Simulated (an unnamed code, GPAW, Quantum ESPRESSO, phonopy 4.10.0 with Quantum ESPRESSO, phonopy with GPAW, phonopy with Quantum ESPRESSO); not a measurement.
# LiGeBr3 (Pm-3m): what a setting does to phonons from forces

Which setting is enough for the force constants of LiGeBr3 (Pm-3m)?

Main program and level: Quantum ESPRESSO 7.5; DFT PBE, plane waves, GBRV ultrasoft pseudopotentials (first level).

The structure was built from a prototype and need not be the compound's stable phase.

## (1) Set-up

It takes space group Pm-3m (No. 221, cubic). The conventional cell has a = 5.606 Å, b = 5.606 Å, c = 5.606 Å, α = 90.00°, β = 90.00°, γ = 90.00°. Nearest to Li lie 12 Br at 3.96 Å. Nearest to Ge lie 6 Br at 2.80 Å. Br has 2 Ge at 2.80 Å nearest. Farther neighbours and most contacts between anions are not listed.

## (2) A probe with smearing

A cheap run with smearing and empty bands tells whether the crystal has a gap, which sets the smearing width and the k meshes later on.

This step: DFT PBE, scalar-relativistic, plane waves, PAW; PAW set soft_1 (unnamed code).

Contents of input.yaml:

```yaml
crystal:
  lattice:
    - [5.6056, 0.0, 0.0]
    - [0.0, 5.6056, 0.0]
    - [0.0, 0.0, 5.6056]
  atoms:
    - { symbol: Li, position: [0.0, 0.0, 0.0] }
    - { symbol: Ge, position: [0.5, 0.5, 0.5] }
    - { symbol: Br, position: [0.5, 0.5, 0.0] }
    - { symbol: Br, position: [0.5, 0.0, 0.5] }
    - { symbol: Br, position: [0.0, 0.5, 0.5] }
kpoints:
  mp_grid: { grid: [4, 4, 4] }
hamiltonian:
  xc: pbe
  pseudopotentials: { kind: paw, paw: { folder: soft_1 } }
scf:
  occupations: { method: gaussian, width: 0.1 }
output:
  forces: true
  stress: true
  eigenvalues: true
```

The run is started by

```
$ dft run input.yaml --threads 4 --pin off --max-ram 9216MiB --backend cpu --events-out ev --progress --plain --runs-dir out
```

Numbers of over 12 decimals in the logs are rounded to 6 here.

The program printed:

```text
Engine: dft, aarch64-unknown-linux-gnu
Pseudopotentials: kind: paw
Pseudopotential: Li, paw, valence charge 3, recommended cutoff 420 eV (normal), soft_1/Li.paw
Pseudopotential: Ge, paw, valence charge 14, recommended cutoff 420 eV (normal), soft_1/Ge.paw
Pseudopotential: Br, paw, valence charge 7, recommended cutoff 420 eV (normal), soft_1/Br.paw
Functional definition: PBE
  parameter kappa = 0.804
  parameter beta = 0.066725
  exchange = pbe_x(kappa = kappa, mu = beta*pi^2/3)
  correlation = pbe_c(beta = beta)
Crystal: 5 atoms, lattice volume = 176.143 Å³
Basis set: ecut = 420 eV, 3407 PW (Γ), exchange–correlation on 80×80×80 points (8 copies of the dense FFT grid, shifted against one another)
Bands: 24, of which v1, the nominal top of the filled ones, is band 19 counted from 1 (18 counted from 0)
Symmetry: 48 space group operations
Space group: Pm-3m (ITA 221), of the structure as read, at distance tolerance 5.6e-5 Å
[...]
--- Forces (eV/Å), atoms counted from 1 ---
  atom   1  Li    -0.00000000    -0.00000000    -0.00000000
  atom   2  Ge    -0.00000000     0.00000000     0.00000000
  atom   3  Br     0.00000000     0.00000000    -0.00000000
  atom   4  Br     0.00000000     0.00000000    -0.00000000
  atom   5  Br     0.00000000     0.00000000     0.00000000
  max |Σ_I F_I| component: 4.55e-30 eV/Å
--- Stress (GPa, compression-positive) ---
       -1.092908       0.000000       0.000000
       -0.000000      -1.092908      -0.000000
        0.000000      -0.000000      -1.092908
  P = ⅓ Tr σ = -1.0929 GPa (-10.929 kbar)
--- Band table (eV; the first three rows and the last of 10) ---
  k-point 0: bands = [... 15 lower, 0.1795, 0.2375, 0.2375, 0.2375, 3.9212, 7.6363, 7.6363, 7.6363, ... 1 higher]
  k-point 1: bands = [... 15 lower, 0.1089, 0.2243, 0.2243, 0.2370, 4.4277, 5.8229, 6.8156, 7.2928, ... 1 higher]
  k-point 2: bands = [... 15 lower, 0.0414, 0.2340, 0.2340, 0.7913, 3.9840, 5.4152, 5.7167, 7.2782, ... 1 higher]
  k-point 9: bands = [... 15 lower, 0.7723, 0.7723, 0.7723, 2.4190, 3.1771, 3.1771, 3.1771, 4.6499, ... 1 higher]
[key lines of the parts left out:]
SCF converged after 9 iterations
Free energy (F): -12852.676702 eV
Fermi energy:    2.790993 eV
```

The job ended after 0.83 s (4 threads of Arm Neoverse V2, shared host; peak memory 0.43 GiB).

Numbers from this step:

```yaml
pressure: -1.093 GPa
volume_per_atom: 35.23 Å³
gap_on_the_k_mesh: 0.7581 eV
```

A gap of 0.76 eV opens on this mesh, so the crystal is taken as an insulator; the start stands at -1.1 GPa.

## (3) Relaxing the cell, Quantum ESPRESSO PBE

A level has its own equilibrium cell, which is sought here; levels that aren't relaxed below take the first one's cell. Plane waves with GBRV ultrasoft potentials: the basis doesn't move with the atoms and converges with the cutoff.

This step: DFT PBE, plane waves, GBRV ultrasoft pseudopotentials (Quantum ESPRESSO 7.5).

Contents of relax.py:

```python
import os
import numpy as np
from ase.io import read, write
from ase.calculators.espresso import Espresso, EspressoProfile
from ase.constraints import FixSymmetry
from ase.optimize import BFGS
from ase.filters import FrechetCellFilter

def calculator(label):
    return Espresso(profile=EspressoProfile(command='mpirun -n 4 pw.x -nk 4', pseudo_dir=os.path.abspath('pseudo')), directory=label,
                    pseudopotentials={'Li': 'Li.upf', 'Ge': 'Ge.upf', 'Br': 'Br.upf'}, kpts=(4, 4, 4),
                    input_data=dict(ecutwfc=61.0, ecutrho=366.0, occupations='smearing', smearing='gaussian', degauss=0.002, conv_thr=1e-10,
                                    mixing_beta=0.7, electron_maxstep=200, tprnfor=True, tstress=True))

atoms = read('POSCAR')
atoms.set_constraint(FixSymmetry(atoms, symprec=1e-3))
atoms.calc = calculator('relax')
opt = BFGS(FrechetCellFilter(atoms), trajectory='relax.traj')
if not opt.run(fmax=0.002, steps=80):
    raise RuntimeError('relaxation not converged')
print('cell', atoms.cell.cellpar().round(4), 'volume per atom', round(atoms.get_volume() / len(atoms), 4))
```

Contents of POSCAR:

```
Li Ge Br
 1.0000000000000000
     5.6055999999999999    0.0000000000000000    0.0000000000000000
     0.0000000000000000    5.6055999999999999    0.0000000000000000
     0.0000000000000000    0.0000000000000000    5.6055999999999999
 Li  Ge  Br 
   1   1   3
Direct
  0.0000000000000000  0.0000000000000000  0.0000000000000000
  0.4999999999999999  0.4999999999999999  0.4999999999999999
  0.4999999999999999  0.4999999999999999  0.0000000000000000
  0.4999999999999999  0.0000000000000000  0.4999999999999999
  0.0000000000000000  0.4999999999999999  0.4999999999999999
```

The run is started by

```
$ python relax.py
```

The program printed:

```text
[clock times left out]
Step          Energy          fmax
BFGS:    0    -5019.340931        0.242138
BFGS:    1    -5019.343349        0.233437
BFGS:    2    -5019.373079        0.019448
BFGS:    3    -5019.373319        0.001165
cell [ 5.5066  5.5066  5.5066 90.     90.     90.    ] volume per atom 33.3942
```

The steps of the relaxation:

| step | energy less that of the first step (eV) | volume (Å³) |
| --- | --- | --- |
| 1 | 0.0000 | 176.14 |
| 2 | -0.0024 | 175.78 |
| 3 | -0.0321 | 166.26 |
| 4 | -0.0324 | 166.97 |

| conventional cell, symmetrised | before | after | change |
| --- | --- | --- | --- |
| a (Å) | 5.606 | 5.507 | -1.8 % |
| b (Å) | 5.606 | 5.507 | -1.8 % |
| c (Å) | 5.606 | 5.507 | -1.8 % |
| volume (Å³/atom) | 35.23 | 33.39 | -5.2 % |

Final coordinates:

```
CELL_PARAMETERS angstrom
5.50656 0.00000 0.00000
0.00000 5.50656 0.00000
0.00000 0.00000 5.50656
ATOMIC_POSITIONS crystal
Li 0.00000 0.00000 0.00000
Ge 0.50000 0.50000 0.50000
Br 0.50000 0.50000 0.00000
Br 0.50000 0.00000 0.50000
Br 0.00000 0.50000 0.50000
```

Numbers from this step:

```yaml
volume_per_atom: 33.39 Å³
```

The cutoff is raised for this step, since the stress converges more slowly than the forces and a low one would shrink the cell.

## (4) Displaced cells, Quantum ESPRESSO PBE (own cell)

At the zone centre all cells move alike, so single atoms of the unit cell are moved, by 0.02 Å along the few directions that symmetry leaves unlike. A plane-wave run of another program serves as the yardstick of the series.

Contents of forces.py:

```python
import os
import numpy as np
from ase.io import read, write
from ase.calculators.espresso import Espresso, EspressoProfile
from glob import glob

def calculator(label):
    return Espresso(profile=EspressoProfile(command='mpirun -n 4 pw.x -nk 4', pseudo_dir=os.path.abspath('pseudo')), directory=label,
                    pseudopotentials={'Li': 'Li.upf', 'Ge': 'Ge.upf', 'Br': 'Br.upf'}, kpts=(4, 4, 4),
                    input_data=dict(ecutwfc=45.0, ecutrho=270.0, occupations='smearing', smearing='gaussian', degauss=0.002, conv_thr=1e-10,
                                    mixing_beta=0.7, electron_maxstep=200, tprnfor=True, tstress=False))

forces = []
for name in sorted(glob('POSCAR-*')):
    atoms = read(name, format='vasp')
    atoms.calc = calculator(name.replace('POSCAR', 'disp'))
    forces.append(atoms.get_forces())
    print(name, 'energy', round(atoms.get_potential_energy(), 6), 'eV  largest force', round(float(abs(forces[-1]).max()), 5), 'eV/A', flush=True)
np.save('forces.npy', np.array(forces))
```

Contents of POSCAR:

```
Li Ge Br
 1.0000000000000000
     5.5065614000000025    0.0000000000000000    0.0000000000000000
     0.0000000000000000    5.5065614000000025    0.0000000000000000
     0.0000000000000000    0.0000000000000000    5.5065614000000025
 Li  Ge  Br 
   1   1   3
Direct
  0.0000000000000000  0.0000000000000000  0.0000000000000000
  0.5000000000000000  0.5000000000000000  0.5000000000000000
  0.5000000000000000  0.5000000000000000  0.0000000000000000
  0.5000000000000000  0.0000000000000000  0.5000000000000000
  0.0000000000000000  0.5000000000000000  0.5000000000000000
```

Contents of displace.py:

```python
import phonopy
from phonopy.interface.calculator import read_crystal_structure, write_supercells_with_displacements

cell, info = read_crystal_structure('POSCAR', interface_mode='vasp')
ph = phonopy.Phonopy(cell, supercell_matrix=[1, 1, 1], primitive_matrix='P')
ph.generate_displacements(distance=0.02)
write_supercells_with_displacements('vasp', ph.supercell, ph.supercells_with_displacements)
ph.save('phonopy_disp.yaml')
print(len(ph.supercells_with_displacements), 'displaced supercells of', len(ph.supercell), 'atoms')
```

The run is started by

```
$ python displace.py
$ python forces.py
```

The program printed:

```text
POSCAR-001 energy -5019.367516 eV  largest force 0.01398 eV/A
POSCAR-002 energy -5019.367599 eV  largest force 0.02356 eV/A
POSCAR-003 energy -5019.367441 eV  largest force 0.01654 eV/A
```

The largest force components lie between 0.014 and 0.024 eV/Å. The forces are taken at 45 Ry, well under the cutoff of the relaxation, so they carry a larger basis error.

## (5) From forces to phonons, Quantum ESPRESSO PBE (own cell)

Forces over shifts give the constants, symmetry fills in the rest, and the drift of the forces is removed so that the acoustic modes vanish at Γ.

Contents of phonons.py:

```python
import numpy as np
import phonopy

ph = phonopy.load('phonopy_disp.yaml', produce_fc=False, is_nac=False)
f = np.load('forces.npy')
ph.forces = f - f.mean(axis=1, keepdims=True)
ph.produce_force_constants()
ph.symmetrize_force_constants()
ph.run_qpoints([[0, 0, 0]])
print('THz', np.round(ph.qpoints.frequencies[0], 3))
ph.set_irreps([0, 0, 0], degeneracy_tolerance=0.05)
ph.show_irreps()
```

The run is started by

```
$ python phonons.py
```

The program printed:

```text
THz [-5.103 -5.103 -5.103 -2.567 -2.567 -2.567 -0.897 -0.897 -0.897 -0.
  0.     0.     1.609  1.609  1.609]

-------------------------------
  Irreducible representations
-------------------------------
q-point: [0. 0. 0.]
Point group: m-3m
Point group at q-point: m-3m

Original rotation matrices:

     1         2         3         4         5         6
 --------  --------  --------  --------  --------  --------
  1  0  0  -1  0  0   0 -1  0   0  1  0  -1  0  0   1  0  0
  0  1  0   0 -1  0   1  0  0  -1  0  0   0 -1  0   0  1  0
  0  0  1   0  0 -1   0  0  1   0  0 -1   0  0  1   0  0 -1

     7         8         9        10        11        12
 --------  --------  --------  --------  --------  --------
  0  1  0   0 -1  0   1  0  0  -1  0  0   0 -1  0   0  1  0
 -1  0  0   1  0  0   0 -1  0   0  1  0  -1  0  0   1  0  0
  0  0  1   0  0 -1   0  0 -1   0  0  1   0  0 -1   0  0  1

    13        14        15        16        17        18
 --------  --------  --------  --------  --------  --------
 -1  0  0   1  0  0   0  1  0   0 -1  0   0  0  1   0  0 -1
  0  1  0   0 -1  0   1  0  0  -1  0  0   1  0  0  -1  0  0
  0  0 -1   0  0  1   0  0 -1   0  0  1   0  1  0   0 -1  0

    19        20        21        22        23        24
 --------  --------  --------  --------  --------  --------
  0  0  1   0  0 -1   0  0  1   0  0 -1   0  0  1   0  0 -1
  0 -1  0   0  1  0  -1  0  0   1  0  0   0  1  0   0 -1  0
  1  0  0  -1  0  0   0 -1  0   0  1  0  -1  0  0   1  0  0

    25        26        27        28        29        30
 --------  --------  --------  --------  --------  --------
  0  0 -1   0  0  1   0  0 -1   0  0  1   0  0 -1   0  0  1
  1  0  0  -1  0  0   0 -1  0   0  1  0  -1  0  0   1  0  0
  0 -1  0   0  1  0  -1  0  0   1  0  0   0  1  0   0 -1  0

    31        32        33        34        35        36
 --------  --------  --------  --------  --------  --------
  0  0 -1   0  0  1   0  1  0   0 -1  0   1  0  0  -1  0  0
[...]
37        38        39        40        41        42
 --------  --------  --------  --------  --------  --------
[...]
43        44        45        46        47        48
 --------  --------  --------  --------  --------  --------
[...]
Transformation matrix:

 1.000  0.000  0.000
 0.000  1.000  0.000
 0.000  0.000  1.000

Rotation matrices after transformation matrix:

     E         i        C4        S4       C4^2       sgh
 --------  --------  --------  --------  --------  --------
[...]
C4        S4       C4^2       sgh       C2        sgd
 --------  --------  --------  --------  --------  --------
[...]
C4^2       sgh       C2        sgd       C3        S6
 --------  --------  --------  --------  --------  --------
[...]
C2        sgd       C3        S6        C4        S4
 --------  --------  --------  --------  --------  --------
[...]
C3        S6        C2        sgd       C3        S6
 --------  --------  --------  --------  --------  --------
[...]
C4        S4        C3        S6        C4        S4
 --------  --------  --------  --------  --------  --------
[...]
0  1  0   0 -1  0   0  0  1   0  0 -1   0  0  1   0  0 -1
  1  0  0  -1  0  0   1  0  0  -1  0  0   0 -1  0   0  1  0

    C3        S6        C2        sgd       C3        S6
 --------  --------  --------  --------  --------  --------
  0 -1  0   0  1  0  -1  0  0   1  0  0   0 -1  0   0  1  0
  0  0  1   0  0 -1   0  0  1   0  0 -1   0  0 -1   0  0  1
 -1  0  0   1  0  0   0  1  0   0 -1  0   1  0  0  -1  0  0

    C2        sgd       C3        S6        C4        S4
 --------  --------  --------  --------  --------  --------
 -1  0  0   1  0  0   0  1  0   0 -1  0   1  0  0  -1  0  0
  0  0 -1   0  0  1   0  0 -1   0  0  1   0  0 -1   0  0  1
  0 -1  0   0  1  0  -1  0  0   1  0  0   0  1  0   0 -1  0

Character table:

  1 (  -5.103): T1u
    ( 3,   0.0) ( 3, 180.0) ( 1,   0.0) ( 1, 180.0) ( 1, 180.0) ( 1,   0.0)
    ( 1,   0.0) ( 1, 180.0) ( 1, 180.0) ( 1,   0.0) ( 1, 180.0) ( 1,   0.0)
    ( 1, 180.0) ( 1,   0.0) ( 1, 180.0) ( 1,   0.0) ( 0,   0.0) ( 0,   0.0)
    ( 1, 180.0) ( 1,   0.0) ( 0,   0.0) ( 0,   0.0) ( 1,   0.0) ( 1, 180.0)
    ( 0,   0.0) ( 0,   0.0) ( 1, 180.0) ( 1,   0.0) ( 0,   0.0) ( 0,   0.0)
    ( 1,   0.0) ( 1, 180.0) ( 0,   0.0) ( 0,   0.0) ( 1,   0.0) ( 1, 180.0)
    ( 0,   0.0) ( 0,   0.0) ( 1, 180.0) ( 1,   0.0) ( 0,   0.0) ( 0,   0.0)
    ( 1, 180.0) ( 1,   0.0) ( 0,   0.0) ( 0,   0.0) ( 1,   0.0) ( 1, 180.0)

  4 (  -2.567): T1u
    ( 3,   0.0) ( 3, 180.0) ( 1,   0.0) ( 1, 180.0) ( 1, 180.0) ( 1,   0.0)
    ( 1,   0.0) ( 1, 180.0) ( 1, 180.0) ( 1,   0.0) ( 1, 180.0) ( 1,   0.0)
    ( 1, 180.0) ( 1,   0.0) ( 1, 180.0) ( 1,   0.0) ( 0,   0.0) ( 0,   0.0)
    ( 1, 180.0) ( 1,   0.0) ( 0,   0.0) ( 0,   0.0) ( 1,   0.0) ( 1, 180.0)
    ( 0,   0.0) ( 0,   0.0) ( 1, 180.0) ( 1,   0.0) ( 0,   0.0) ( 0,   0.0)
    ( 1,   0.0) ( 1, 180.0) ( 0,   0.0) ( 0,   0.0) ( 1,   0.0) ( 1, 180.0)
    ( 0,   0.0) ( 0,   0.0) ( 1, 180.0) ( 1,   0.0) ( 0,   0.0) ( 0,   0.0)
    ( 1, 180.0) ( 1,   0.0) ( 0,   0.0) ( 0,   0.0) ( 1,   0.0) ( 1, 180.0)

  7 (  -0.897): T2u
[...]
10 (  -0.000): T1u
[...]
13 (   1.609): T1u
    ( 3,   0.0) ( 3, 180.0) ( 1,   0.0) ( 1, 180.0) ( 1, 180.0) ( 1,   0.0)
    ( 1,   0.0) ( 1, 180.0) ( 1, 180.0) ( 1,   0.0) ( 1, 180.0) ( 1,   0.0)
    ( 1, 180.0) ( 1,   0.0) ( 1, 180.0) ( 1,   0.0) ( 0,   0.0) ( 0,   0.0)
    ( 1, 180.0) ( 1,   0.0) ( 0,   0.0) ( 0,   0.0) ( 1,   0.0) ( 1, 180.0)
    ( 0,   0.0) ( 0,   0.0) ( 1, 180.0) ( 1,   0.0) ( 0,   0.0) ( 0,   0.0)
    ( 1,   0.0) ( 1, 180.0) ( 0,   0.0) ( 0,   0.0) ( 1,   0.0) ( 1, 180.0)
    ( 0,   0.0) ( 0,   0.0) ( 1, 180.0) ( 1,   0.0) ( 0,   0.0) ( 0,   0.0)
    ( 1, 180.0) ( 1,   0.0) ( 0,   0.0) ( 0,   0.0) ( 1,   0.0) ( 1, 180.0)
```

Numbers from this step:

```
highest optical zone-centre mode (no LO-TO term) : 53.65 cm⁻¹
lowest optical zone-centre mode                  : -170.2 cm⁻¹
```

No LO-TO term; unit eigenvectors of the mass-weighted matrix. The modes at Γ (shares of kinetic energy by element, %) (negative means imaginary):

| mode | frequency (cm⁻¹) | symmetry | Li % | Ge % | Br % |
| --- | --- | --- | --- | --- | --- |
| 1 | -170.2 | T1u | 95 | 0 | 5 |
| 2 | -170.2 | T1u | 95 | 0 | 5 |
| 3 | -170.2 | T1u | 95 | 0 | 5 |
| 4 | -85.6 | T1u | 0 | 62 | 37 |
| 5 | -85.6 | T1u | 0 | 62 | 37 |
| 6 | -85.6 | T1u | 0 | 62 | 37 |
| 7 | -29.9 | T2u | 0 | 0 | 100 |
| 8 | -29.9 | T2u | 0 | 0 | 100 |
| 9 | -29.9 | T2u | 0 | 0 | 100 |
| 10 | 0.0 | T1u | 2 | 23 | 75 |
| 11 | 0.0 | T1u | 2 | 23 | 75 |
| 12 | 0.0 | T1u | 2 | 23 | 75 |
| 13 | 53.6 | T1u | 3 | 15 | 82 |
| 14 | 53.6 | T1u | 3 | 15 | 82 |
| 15 | 53.6 | T1u | 3 | 15 | 82 |

Displacements in mode 2 (-170.2 cm⁻¹), the largest set to 1:
```
Li1  0.00 -0.11  1.00
Ge2  0.00  0.00  0.01
Br3  0.00  0.01  0.00
Br4  0.00  0.00 -0.05
Br5  0.00  0.01 -0.05
```

Displacements in mode 13 (53.6 cm⁻¹), the largest set to 1:
```
Li1 -0.93  0.16  0.02
Ge2  0.65 -0.12 -0.01
Br3 -0.76  0.13 -0.02
Br4 -0.76 -0.18  0.02
Br5  1.00  0.13  0.02
```

The lowest optical mode at Γ is imaginary, 170i cm⁻¹.

## (6) Forces on displaced atoms, shift 0.02 Å

A small shift can drown in the noise of the forces and a large one picks up anharmonic terms, so the shift is scanned. Plane waves don't move with the atoms and converge with the cutoff; the PAW setups add fixed atomic parts.

This step: DFT PBE, scalar-relativistic, plane waves, GPAW PAW setups (GPAW 26.7.0).

Contents of forces.py:

```python
import os
import numpy as np
from ase.io import read, write
from gpaw import GPAW, PW, FermiDirac
from glob import glob
from ase.parallel import parprint, world

def calculator(label):
    return GPAW(mode=PW(650), xc='PBE', kpts={'size': (4, 4, 4), 'gamma': True}, occupations=FermiDirac(0.01),
                convergence={'forces': 1e-4, 'density': 1e-7}, maxiter=200, txt=label + '.txt')

forces = []
for name in sorted(glob('POSCAR-*')):
    atoms = read(name, format='vasp')
    atoms.calc = calculator(name.replace('POSCAR', 'disp'))
    forces.append(atoms.get_forces())
    parprint(name, 'energy', round(atoms.get_potential_energy(), 6), 'eV  largest force', round(float(abs(forces[-1]).max()), 5), 'eV/A', flush=True)
if world.rank == 0:
    np.save('forces.npy', np.array(forces))
```

POSCAR is that of step 4.

displace.py is that of step 4.

The run is started by

```
$ python displace.py
$ mpirun -n 4 gpaw python forces.py
```

The program printed:

```text
POSCAR-001 energy -14.738368 eV  largest force 0.01379 eV/A
POSCAR-002 energy -14.738449 eV  largest force 0.02324 eV/A
POSCAR-003 energy -14.738292 eV  largest force 0.01653 eV/A
```

The largest force components lie between 0.014 and 0.023 eV/Å.

(Continued in part 2 of 3.)

[Host names and launcher messages were left out of these logs when they were recorded.]

[Logs are printed without paths, hosts, clocks, repeated set-up lines and the standing remarks that a program may print on its own settings, such as how far it seeks lower states.]

[Hosts, paths, dates, database ids (printed as entryN), source tags and the programs' standing remarks are cut or masked in the printed files.]
